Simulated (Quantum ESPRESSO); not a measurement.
# Band extrema and thermoelectric coefficients of MgHgSe2 (invented, CuAu-ordered zincblende type), part 2 of 7

Aim: where do the bands of MgHgSe2 (invented, CuAu-ordered zincblende type) have their extrema, how heavy are electrons and holes, and what Seebeck coefficient follows?

Quantum ESPRESSO 7.5; DFT PBE, scalar-relativistic, plane waves, GBRV ultrasoft pseudopotentials.

So far, gap on the ground-state mesh (eV): step 2 (a first look on a coarse mesh) 0.740.

## Step 3: Relaxing the structure

Gaps and masses hang on the geometry, which is therefore relaxed at this level first.

The input, relax.in:

```
&CONTROL
  calculation   = 'vc-relax'
  prefix        = 'x'
  outdir        = './tmp'
  pseudo_dir    = './pseudo'
  tprnfor       = .true.
  tstress       = .true.
  forc_conv_thr = 2.0d-05
  etot_conv_thr = 1.0d-07
  nstep         = 40
/
&SYSTEM
  ibrav       = 0
  nat         = 4
  ntyp        = 3
  ecutwfc     = 45.0
  ecutrho     = 270.0
  occupations = 'fixed'
  nbnd        = 19
/
&ELECTRONS
  conv_thr         = 1.0d-11
  mixing_beta      = 0.7
  electron_maxstep = 100
/
&IONS
/
&CELL
  press_conv_thr = 0.1
/
ATOMIC_SPECIES
 Mg     24.3050  Mg.upf
 Hg    200.5920  Hg.upf
 Se     78.9710  Se.upf
CELL_PARAMETERS angstrom
     4.172300000    0.000000000    0.000000000
     0.000000000    4.172300000    0.000000000
     0.000000000    0.000000000    5.900520000
ATOMIC_POSITIONS crystal
 Mg     0.000000000   0.000000000   0.000000000
 Hg     0.500000000   0.500000000   0.500000000
 Se     0.000000000   0.500000000   0.250000000
 Se     0.500000000   0.000000000   0.750000000
K_POINTS automatic
 6 6 4 0 0 0
```

Command:

```console
$ OMP_NUM_THREADS=1 mpirun -n 4 pw.x -nk 4 -in relax.in > relax.out
```

Log:

```text
[banner, memory and clock lines left out]
Program PWSCF v.7.5

     Message from routine setup:
     using ibrav=0 with symmetry is DISCOURAGED, use correct ibrav instead

     G-vector sticks info

     bravais-lattice index     =            0
     lattice parameter (alat)  =       7.8845  a.u.
     unit-cell volume          =     693.1671 (a.u.)^3
     number of atoms/cell      =            4
     number of atomic types    =            3
     number of electrons       =        34.00
     number of Kohn-Sham states=           19
     kinetic-energy cutoff     =      45.0000  Ry
     charge density cutoff     =     270.0000  Ry
     scf convergence threshold =      1.0E-11
     mixing beta               =       0.7000
     number of iterations used =            8  plain     mixing
     energy convergence thresh.=      1.0E-07
     force convergence thresh. =      2.0E-05
     press convergence thresh. =      1.0E-01
     Exchange-correlation= SLA  PW   PBE  PBE
                           (   1   4   3   4   0   0   0)
     nstep                     =           40

     celldm(1)=   7.884504  celldm(2)=   0.000000  celldm(3)=   0.000000
     celldm(4)=   0.000000  celldm(5)=   0.000000  celldm(6)=   0.000000

     crystal axes: (cart. coord. in units of alat)
               a(1) = (   1.000000   0.000000   0.000000 )
               a(2) = (   0.000000   1.000000   0.000000 )
               a(3) = (   0.000000   0.000000   1.414213 )

     reciprocal axes: (cart. coord. in units 2 pi/alat)
               b(1) = (  1.000000  0.000000  0.000000 )
               b(2) = (  0.000000  1.000000  0.000000 )
               b(3) = (  0.000000  0.000000  0.707107 )

     PseudoPot. # 1 for Mg read from file:
     ./pseudo/Mg.upf
     Pseudo is Ultrasoft, Zval = 10.0
     Using radial grid of  821 points,  7 beta functions with:
                l(1) =   0
                l(2) =   0
                l(3) =   0
                l(4) =   1
                l(5) =   1
                l(6) =   2
                l(7) =   2
     Q(r) pseudized with  8 coefficients,  rinner =    1.200   1.200   1.200
                                                       1.200   1.200

     PseudoPot. # 2 for Hg read from file:
     ./pseudo/Hg.upf
     Pseudo is Ultrasoft + core correction, Zval = 12.0
     Using radial grid of  985 points,  6 beta functions with:
                l(1) =   0
                l(2) =   0
                l(3) =   1
                l(4) =   1
                l(5) =   2
                l(6) =   2
     Q(r) pseudized with  8 coefficients,  rinner =    2.000   2.000   2.000
                                                       2.000   2.000

     PseudoPot. # 3 for Se read from file:
     ./pseudo/Se.upf
     Pseudo is Ultrasoft + core correction, Zval =  6.0
     Using radial grid of  877 points,  6 beta functions with:
                l(1) =   0
                l(2) =   0
                l(3) =   1
[...]
Q(r) pseudized with  8 coefficients,  rinner =    1.300   1.300   1.300
                                                       1.300   1.300

     atomic species   valence    mass     pseudopotential
     Mg               10.00    24.30500     Mg( 1.00)
     Hg               12.00   200.59200     Hg( 1.00)
     Se                6.00    78.97100     Se( 1.00)

      8 Sym. Ops. (no inversion) found

   Cartesian axes

     site n.     atom                  positions (alat units)
         1        Mg     tau(   1) = (   0.0000000   0.0000000   0.0000000  )
         2        Hg     tau(   2) = (   0.5000000   0.5000000   0.7071064  )
         3        Se     tau(   3) = (   0.0000000   0.5000000   0.3535532  )
         4        Se     tau(   4) = (   0.5000000   0.0000000   1.0606596  )

     number of k points=    30
                       cart. coord. in units 2pi/alat
        k(    1) = (   0.0000000   0.0000000   0.0000000), wk =   0.0138889
        k(    2) = (   0.0000000   0.0000000   0.1767768), wk =   0.0277778
        k(    3) = (   0.0000000   0.0000000  -0.3535536), wk =   0.0138889
        k(    4) = (   0.0000000   0.1666667   0.0000000), wk =   0.0555556
        k(    5) = (   0.0000000   0.1666667   0.1767768), wk =   0.1111111
        k(    6) = (   0.0000000   0.1666667  -0.3535536), wk =   0.0555556
        k(    7) = (   0.0000000   0.3333333   0.0000000), wk =   0.0555556
        k(    8) = (   0.0000000   0.3333333   0.1767768), wk =   0.1111111
        k(    9) = (   0.0000000   0.3333333  -0.3535536), wk =   0.0555556
        k(   10) = (   0.0000000  -0.5000000   0.0000000), wk =   0.0277778
        k(   11) = (   0.0000000  -0.5000000   0.1767768), wk =   0.0555556
        k(   12) = (   0.0000000  -0.5000000  -0.3535536), wk =   0.0277778
        k(   13) = (   0.1666667   0.1666667   0.0000000), wk =   0.0555556
        k(   14) = (   0.1666667   0.1666667   0.1767768), wk =   0.1111111
        k(   15) = (   0.1666667   0.1666667  -0.3535536), wk =   0.0555556
        k(   16) = (   0.1666667   0.3333333   0.0000000), wk =   0.1111111
[...]
Dense  grid:    51915 G-vectors     FFT dimensions: (  45,  45,  60)

     Smooth grid:    28315 G-vectors     FFT dimensions: (  36,  36,  48)

     Initial potential from superposition of free atoms

     starting charge      33.6996, renormalised to      34.0000
     Starting wfcs are   22 randomized atomic wfcs

     per-process dynamical memory:    57.4 Mb

     Self-consistent Calculation

     iteration #  1     ecut=    45.00 Ry     beta= 0.70
     Davidson diagonalization with overlap
     ethr =  1.00E-02,  avg # of iterations =  3.8

     Threshold (ethr) on eigenvalues was too large:
     Diagonalizing with lowered threshold

     Davidson diagonalization with overlap
     ethr =  9.30E-04,  avg # of iterations =  1.3

     total energy              =    -320.33041534 Ry
     estimated scf accuracy    <       0.34288868 Ry

     iteration #  2     ecut=    45.00 Ry     beta= 0.70
     Davidson diagonalization with overlap
     ethr =  1.01E-03,  avg # of iterations =  4.3

     total energy              =    -320.40940653 Ry
     estimated scf accuracy    <       0.38051564 Ry

     iteration #  3     ecut=    45.00 Ry     beta= 0.70
     Davidson diagonalization with overlap
     ethr =  1.01E-03,  avg # of iterations =  2.0

     total energy              =    -320.49013210 Ry
     estimated scf accuracy    <       0.00368306 Ry

     iteration #  4     ecut=    45.00 Ry     beta= 0.70
     Davidson diagonalization with overlap
     ethr =  1.08E-05,  avg # of iterations =  6.3

[...]
k(   23) = (   0.3189261   0.3189261   0.1725143), wk =   0.1111111
        k(   24) = (   0.3189261   0.3189261  -0.3450286), wk =   0.0555556
        k(   25) = (   0.3189261  -0.4783891   0.0000000), wk =   0.0555556
        k(   26) = (   0.3189261  -0.4783891   0.1725143), wk =   0.1111111
        k(   27) = (   0.3189261  -0.4783891  -0.3450286), wk =   0.0555556
        k(   28) = (  -0.4783891  -0.4783891   0.0000000), wk =   0.0138889
        k(   29) = (  -0.4783891  -0.4783891   0.1725143), wk =   0.0277778
        k(   30) = (  -0.4783891  -0.4783891  -0.3450286), wk =   0.0138889

     Dense  grid:    58203 G-vectors     FFT dimensions: (  45,  45,  60)

     Smooth grid:    31653 G-vectors     FFT dimensions: (  36,  36,  50)

     Initial potential from superposition of free atoms

     starting charge      33.6996, renormalised to      34.0000
     Starting wfcs are   22 randomized atomic wfcs

     per-process dynamical memory:    61.6 Mb

     Self-consistent Calculation

[...]
c_bands:  1 eigenvalues not converged
     c_bands:  1 eigenvalues not converged
[...]
total energy              =    -320.51610473 Ry
[...]
iteration #  7     ecut=    45.00 Ry     beta= 0.70
     Davidson diagonalization with overlap
     ethr =  3.20E-09,  avg # of iterations =  6.3

     total energy              =    -320.51610594 Ry
     estimated scf accuracy    <       0.00000036 Ry

     iteration #  8     ecut=    45.00 Ry     beta= 0.70
     Davidson diagonalization with overlap
     ethr =  1.07E-09,  avg # of iterations =  2.2

     total energy              =    -320.51610607 Ry
     estimated scf accuracy    <       0.00000003 Ry

     iteration #  9     ecut=    45.00 Ry     beta= 0.70
     Davidson diagonalization with overlap
     ethr =  8.33E-11,  avg # of iterations =  4.4

     total energy              =    -320.51610608 Ry
     estimated scf accuracy    <          2.8E-09 Ry

     iteration # 10     ecut=    45.00 Ry     beta= 0.70
     Davidson diagonalization with overlap
     ethr =  8.35E-12,  avg # of iterations =  4.4

     total energy              =    -320.51610608 Ry
     estimated scf accuracy    <          2.1E-10 Ry

     iteration # 11     ecut=    45.00 Ry     beta= 0.70
     Davidson diagonalization with overlap
     ethr =  6.23E-13,  avg # of iterations =  4.4

     total energy              =    -320.51610608 Ry
     estimated scf accuracy    <          1.2E-11 Ry

     iteration # 12     ecut=    45.00 Ry     beta= 0.70
     Davidson diagonalization with overlap
     ethr =  1.00E-13,  avg # of iterations =  3.0

     total energy              =    -320.51610608 Ry
     estimated scf accuracy    <          3.6E-13 Ry

     iteration # 13     ecut=    45.00 Ry     beta= 0.70
     Davidson diagonalization with overlap
     ethr =  1.00E-13,  avg # of iterations =  1.0

     total energy              =    -320.51610608 Ry
     estimated scf accuracy    <          1.2E-13 Ry

     iteration # 14     ecut=    45.00 Ry     beta= 0.70
     Davidson diagonalization with overlap
     ethr =  1.00E-13,  avg # of iterations =  1.0

     End of self-consistent calculation

          k = 0.0000 0.0000 0.0000 (  3945 PWs)   bands (ev):

[...]
k = 0.0000 0.0000 0.1725 (  3984 PWs)   bands (ev):

[...]
k = 0.0000 0.0000-0.3450 (  3968 PWs)   bands (ev):

[...]
k =-0.0000 0.1595 0.0000 (  3957 PWs)   bands (ev):

[...]
k =-0.0000 0.1595 0.1725 (  3961 PWs)   bands (ev):

[...]
k =-0.0000 0.1595-0.3450 (  3958 PWs)   bands (ev):

[...]
k =-0.0000 0.3189 0.0000 (  3936 PWs)   bands (ev):

[...]
k =-0.0000 0.3189 0.1725 (  3952 PWs)   bands (ev):

[...]
k =-0.0000 0.3189-0.3450 (  3954 PWs)   bands (ev):

[...]
k = 0.0000-0.4784 0.0000 (  3954 PWs)   bands (ev):

[...]
k = 0.0000-0.4784 0.1725 (  3944 PWs)   bands (ev):

[...]
k = 0.0000-0.4784-0.3450 (  3952 PWs)   bands (ev):

[...]
k = 0.1595 0.1595 0.0000 (  3955 PWs)   bands (ev):

[...]
k = 0.1595 0.1595 0.1725 (  3954 PWs)   bands (ev):

[...]
k = 0.1595 0.1595-0.3450 (  3970 PWs)   bands (ev):

[...]
k = 0.1595 0.3189 0.0000 (  3945 PWs)   bands (ev):

[...]
k = 0.1595 0.3189 0.1725 (  3945 PWs)   bands (ev):

[...]
k = 0.1595 0.3189-0.3450 (  3958 PWs)   bands (ev):

[...]
k = 0.1595-0.4784 0.0000 (  3960 PWs)   bands (ev):

[...]
k = 0.1595-0.4784 0.1725 (  3948 PWs)   bands (ev):

[...]
k = 0.1595-0.4784-0.3450 (  3960 PWs)   bands (ev):

[...]
k = 0.3189 0.3189 0.0000 (  3970 PWs)   bands (ev):

[...]
k = 0.3189 0.3189 0.1725 (  3961 PWs)   bands (ev):

[...]
3.0758   7.0772   8.5320

          k = 0.3189 0.3189-0.3450 (  3960 PWs)   bands (ev):

[...]
3.2757   7.3634   9.1032

          k = 0.3189-0.4784 0.0000 (  3966 PWs)   bands (ev):

[...]
2.7648   6.8223   7.8282

          k = 0.3189-0.4784 0.1725 (  3954 PWs)   bands (ev):

[...]
2.9372   7.0544   8.3238

          k = 0.3189-0.4784-0.3450 (  3948 PWs)   bands (ev):

   -70.8963 -37.6727 -37.6624 -37.6623  -7.5838  -7.5814  -1.7634  -1.7008
    -1.6569  -1.4471  -1.4403  -0.1640   0.9278   1.9611   2.1190   2.8428
     2.8553   7.6188   9.4522

          k =-0.4784-0.4784 0.0000 (  4016 PWs)   bands (ev):

   -70.8963 -37.6727 -37.6625 -37.6625  -7.5466  -7.5466  -1.7772  -1.6707
    -1.6558  -1.4932  -1.4932  -0.3369   1.0469   2.4532   2.6243   2.6243
     2.7155   6.5278   7.4466

          k =-0.4784-0.4784 0.1725 (  3968 PWs)   bands (ev):

   -70.8963 -37.6727 -37.6624 -37.6624  -7.5465  -7.5465  -1.7576  -1.6798
    -1.6212  -1.4666  -1.4666  -0.2484   1.0171   2.2773   2.4043   2.4368
     2.4368   7.2591   8.1677

          k =-0.4784-0.4784-0.3450 (  3912 PWs)   bands (ev):

   -70.8963 -37.6726 -37.6624 -37.6624  -7.5464  -7.5464  -1.7375  -1.6822
    -1.5941  -1.4389  -1.4389  -0.1347   0.9858   1.8818   2.2675   2.2675
     2.3589   8.0722   9.4324

     highest occupied, lowest unoccupied level (ev):     4.1546    4.6840

!    total energy              =    -320.51610608 Ry
     estimated scf accuracy    <          1.7E-14 Ry

     The total energy is the sum of the following terms:
     one-electron contribution =    -149.48565897 Ry
     hartree contribution      =      87.60456996 Ry
     xc contribution           =    -115.39924609 Ry
     ewald contribution        =    -143.23577098 Ry

     convergence has been achieved in  14 iterations

     Forces acting on atoms (cartesian axes, Ry/au):

     atom    1 type  1   force =     0.00000000    0.00000000    0.00000000
     atom    2 type  2   force =     0.00000000    0.00000000    0.00000000
     atom    3 type  3   force =     0.00000000    0.00000000   -0.00000602
     atom    4 type  3   force =     0.00000000    0.00000000    0.00000602

     Total force =     0.000009     Total SCF correction =     0.000000

     Computing stress (Cartesian axis) and pressure

          total   stress  (Ry/bohr**3)                   (kbar)     P=       -0.07
  -0.00000045   0.00000000   0.00000000           -0.07        0.00        0.00
   0.00000000  -0.00000045   0.00000000            0.00       -0.07        0.00
   0.00000000   0.00000000  -0.00000044            0.00        0.00       -0.07

     XML data file, charge density, pseudopotentials, collected wavefunctions
```

Run time: 3.4 min. Hardware: 4 MPI ranks of Intel Xeon Platinum 8488C (Sapphire Rapids), shared host; peak memory 0.14 GiB; 13 min of CPU time.

Step by step:

| step | energy less that of the first step (eV) | largest force (eV/Å) | volume (Å³) |
| --- | --- | --- | --- |
| 1 | 0.0000 | 1.0379 | 102.72 |
| 2 | -0.1720 | 0.7034 | 106.49 |
| 3 | -0.2832 | 0.3834 | 110.73 |
| 4 | -0.3222 | 0.1244 | 114.69 |
| 5 | -0.3237 | 0.0687 | 115.37 |
| 6 | -0.3241 | 0.0430 | 115.47 |
| 7 | -0.3246 | 0.0067 | 115.38 |
| 8 | -0.3249 | 0.0171 | 115.12 |
| 9 | -0.3250 | 0.0191 | 114.95 |
| 10 | -0.3251 | 0.0149 | 114.81 |
| 11 | -0.3252 | 0.0091 | 114.73 |
| 12 | -0.3254 | 0.0016 | 114.71 |
| 13 | -0.3256 | 0.0044 | 114.81 |
| 14 | -0.3256 | 0.0028 | 114.92 |
| 15 | -0.3256 | 0.0005 | 114.97 |
| 16 | -0.3256 | 0.0000 | 114.98 |
| 17 | -0.3270 | 0.0002 | 114.98 |

| conventional cell, symmetrised | before | after | change |
| --- | --- | --- | --- |
| a (Å) | 4.172 | 4.361 | +4.5 % |
| b (Å) | 4.172 | 4.361 | +4.5 % |
| c (Å) | 5.901 | 6.046 | +2.5 % |
| volume (Å³/atom) | 25.68 | 28.74 | +11.9 % |

The atoms that moved most (Å, as changes of fractional coordinates times the final cell):

| atom | dx | dy | dz | length |
| --- | --- | --- | --- | --- |
| Se4 | 0.000 | 0.000 | 0.092 | 0.092 |
| Se3 | 0.000 | 0.000 | -0.092 | 0.092 |

Final coordinates:

```xyz
4
Lattice="4.3608 0.0000 0.0000 0.0000 4.3608 0.0000 0.0000 0.0000 6.0463" Properties=species:S:1:pos:R:3 pbc="T T T"
Mg    0.0000    0.0000    0.0000
Hg    2.1804    2.1804    3.0232
Se    0.0000    2.1804    1.4192
Se    2.1804    0.0000    4.6271
```

Numbers from this step:

| Property | Result |
| --- | --- |
| free energy | -4360.8438 eV |
| energy per atom | -1090.2109 eV |
| volume per atom | 28.74 Å³ |
| pressure | -0.007000 GPa |
| gap on the ground-state mesh | 0.5294 eV |

The relaxation ends with a largest force of 1.5e-4 eV/Å.

(Continued in part 3 of 7.)

[Launcher and loader lines and one remark on files are left out of these logs.]

[Logs are printed without paths, hosts, clocks, repeated set-up lines and the standing remarks that a program may print on its own settings, such as how far it seeks lower states.]

[Hosts, paths, dates, database ids (printed as entryN), source tags and the programs' standing remarks are cut or masked in the printed files.]
